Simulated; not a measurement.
## Sensitivity of the G0W0 gap of SnGeH2 (chair-type functionalised monolayer)

Aim: change settings of a G0W0 run on SnGeH2 (chair-type functionalised monolayer) and see what moves.

Method: G0W0 on PBE, plane waves, PAW; PAW set soft_1.

This is a report of a sequence of runs, with most program output left out.

In doubt: GW ran without a cut-off Coulomb interaction for the vacuum (step 4), so the values of those runs are not to be relied on.

## 1. The structure

The cell holds 4 atoms: 1 Ge, 1 Sn and 2 H. Cell: a = 4.397 Å, b = 4.397 Å, c = 31.300 Å, α = 90.0°, β = 90.0°, γ = 120.0°. Vacuum lies along c.

The structure was relaxed with PBE. The runs that relaxed it are not among those shown. The Coulomb interaction is cut off across the vacuum.

## 2. The base run: 3×3×1 mesh, 472 empty bands, screening to 54 eV, PAW set soft_1 files

Now the one-shot GW correction: screening in the RPA, then the self-energy of the levels asked for. This step takes PAW set soft_1 files.

File input.yaml:

```yaml
crystal:
  lattice:
    - [4.397073052, 0.0, 0.0]
    - [-2.198536526, 3.8079769653, 0.0]
    - [0.0, 0.0, 31.3]
  atoms:
    - { symbol: Ge, position: [0.3333333333, 0.6666666667, 0.5153142298] }
    - { symbol: Sn, position: [0.6666666667, 0.3333333333, 0.4904890664] }
    - { symbol: H, position: [0.3333333333, 0.6666666667, 0.5649653993] }
    - { symbol: H, position: [0.6666666667, 0.3333333333, 0.4350346007] }
  periodic: [true, true, false]
kpoints:
  mp_grid: { grid: [3, 3, 1] }
hamiltonian:
  xc: pbe
  pseudopotentials: { kind: paw, paw: { folder: soft_1 } }
scf:
  occupations: { method: fixed }
gw:
  n_empty_bands: 472
  ecut_chi: 54.0
  qp_bands: [v2, c2]
  qp_kpoints: band_edges
  screening: { model: contour_deformation }
```

The run is started by

```bash
dft run input.yaml --threads 8 --pin off --max-ram 17510MiB --backend cpu --events-out ev --progress --plain --runs-dir out
```

The job ended after 23 s (8 threads of INTEL XEON PLATINUM 8581C at 2.10GHz (Emerald Rapids), shared host; peak memory 4.6 GiB; 2.6 min of CPU time).

This step gave:

```
bands summed                                 : 487
plane waves in the screening matrix          : 499
q-points in the mesh                         : 9
G0W0 gap on the mesh                         : 1.032 eV
k of the valence top                         : 0, 0, 0
k of the conduction bottom                   : 0, 0, 0
starting gap on the mesh                     : 0.5817 eV
Z at the valence top                         : 0.6616
Z at the conduction bottom                   : 0.6676
least direct G0W0 gap on the computed points : 1.032 eV
```

The gap on the mesh goes from 0.58 eV to 1.03 eV, a correction of +0.45 eV. Between the two edge states, bare exchange in place of the xc potential would open the gap by 5.69 eV, and correlation takes back 5.24 eV.

## 3. Variant: taller cell

The cell differs from the one that the last finished run ended in (c 31.300 → 43.300 Å).

input.yaml, the sections that differ from step 2:

```yaml
crystal:
  lattice:
    - [4.397073052, 0.0, 0.0]
    - [-2.198536526, 3.8079769653, 0.0]
    - [0.0, 0.0, 43.3]
  atoms:
    - { symbol: Ge, position: [0.3333333333, 0.6666666667, 0.5110701014] }
    - { symbol: Sn, position: [0.6666666667, 0.3333333333, 0.493124891] }
    - { symbol: H, position: [0.3333333333, 0.6666666667, 0.5469611316] }
    - { symbol: H, position: [0.6666666667, 0.3333333333, 0.4530388684] }
  periodic: [true, true, false]
gw:
  n_empty_bands: 653
  ecut_chi: 54.0
  qp_bands: [v2, c2]
  qp_kpoints: band_edges
  screening: { model: contour_deformation }
# kpoints, hamiltonian, scf: as in step 2
```

It took 50 s on 8 threads; peak memory 8.6 GiB; 5.7 min of CPU time.

The G0W0 gap on the mesh is 1.034 eV.

Against the base:

```
        setting  base  variant
    empty bands   472      653
cell height (Å)  31.3     43.3
```

| quantity | variant | base |
| --- | --- | --- |
| starting gap on the mesh | 0.582 | 0.582 |
| G0W0 gap on the mesh | 1.034 | 1.032 |
| least direct G0W0 gap on the computed points | 1.034 | 1.032 |
| Z at the valence top | 0.662 | 0.662 |
| Z at the conduction bottom | 0.668 | 0.668 |

## 4. Variant: repeated sheets, Coulomb interaction not cut

The cell differs from the one that the last finished run ended in (c 43.300 → 28.000 Å).

input.yaml, the sections that differ from step 3:

```yaml
crystal:
  lattice:
    - [4.397073052, 0.0, 0.0]
    - [-2.198536526, 3.8079769653, 0.0]
    - [0.0, 0.0, 28.0]
  atoms:
    - { symbol: Ge, position: [0.3333333333, 0.6666666667, 0.5171191211] }
    - { symbol: Sn, position: [0.6666666667, 0.3333333333, 0.489368135] }
    - { symbol: H, position: [0.3333333333, 0.6666666667, 0.5726220357] }
    - { symbol: H, position: [0.6666666667, 0.3333333333, 0.4273779643] }
  periodic: [true, true, true]
gw:
  n_empty_bands: 422
  ecut_chi: 54.0
  qp_bands: [v2, c2]
  qp_kpoints: band_edges
  screening: { model: contour_deformation }
# kpoints, hamiltonian, scf: as in step 3
```

Wall time 16 s (8 threads); peak memory 3.7 GiB.

Against the base:

```csv
setting,base,variant
empty bands,472,422
cell height (Å),31.3,28.0
Coulomb cut-off,across the vacuum,none
```

```
                                    quantity  variant   base
                    starting gap on the mesh    0.582  0.582
                        G0W0 gap on the mesh    1.042  1.032
least direct G0W0 gap on the computed points    1.042  1.032
                        Z at the valence top    0.674  0.662
                  Z at the conduction bottom    0.680  0.668
```

## 5. What came out

| Property | Result |
| --- | --- |
| base | 1.03 eV, 23 s |
| taller cell | 1.03 eV, 50 s |
| repeated sheets, Coulomb interaction not cut | 1.04 eV, 16 s |

In words: Taller cell: the gap moves by +0.001 eV and the time by a factor of 2.1. The variant differs from the base in empty bands and cell height together, so the change can't be laid to one of them. Repeated sheets, Coulomb interaction not cut: the gap moves by +0.01 eV; such settings are too crude to quote. The variant differs from the base in empty bands, cell height and Coulomb cut-off together, so the change can't be laid to one of them. All runs here use a coarse mesh and modest cutoffs; they test settings and are not final values. The mesh in the plane is coarse for a sheet; gap and any exciton binding can still move on denser ones. The many-body steps are scalar-relativistic: spin-orbit coupling is not in them.

[Paths, hosts, dates, memory and timing lines, banners, echoed tables and standing remarks are left out of the program output.]

[Logs are printed without paths, hosts, clocks, repeated set-up lines and the standing remarks that a program may print on its own settings, such as how far it seeks lower states.]

[Runs of the session that timed out or met a known fault of the program may be left out.]

[Cells called generated may have been cut or substituted from an entry of the Crystallography Open Database or the Materials Project.]

[Hosts, paths, dates, database ids (printed as entryN), source tags and the programs' standing remarks are cut or masked in the printed files.]
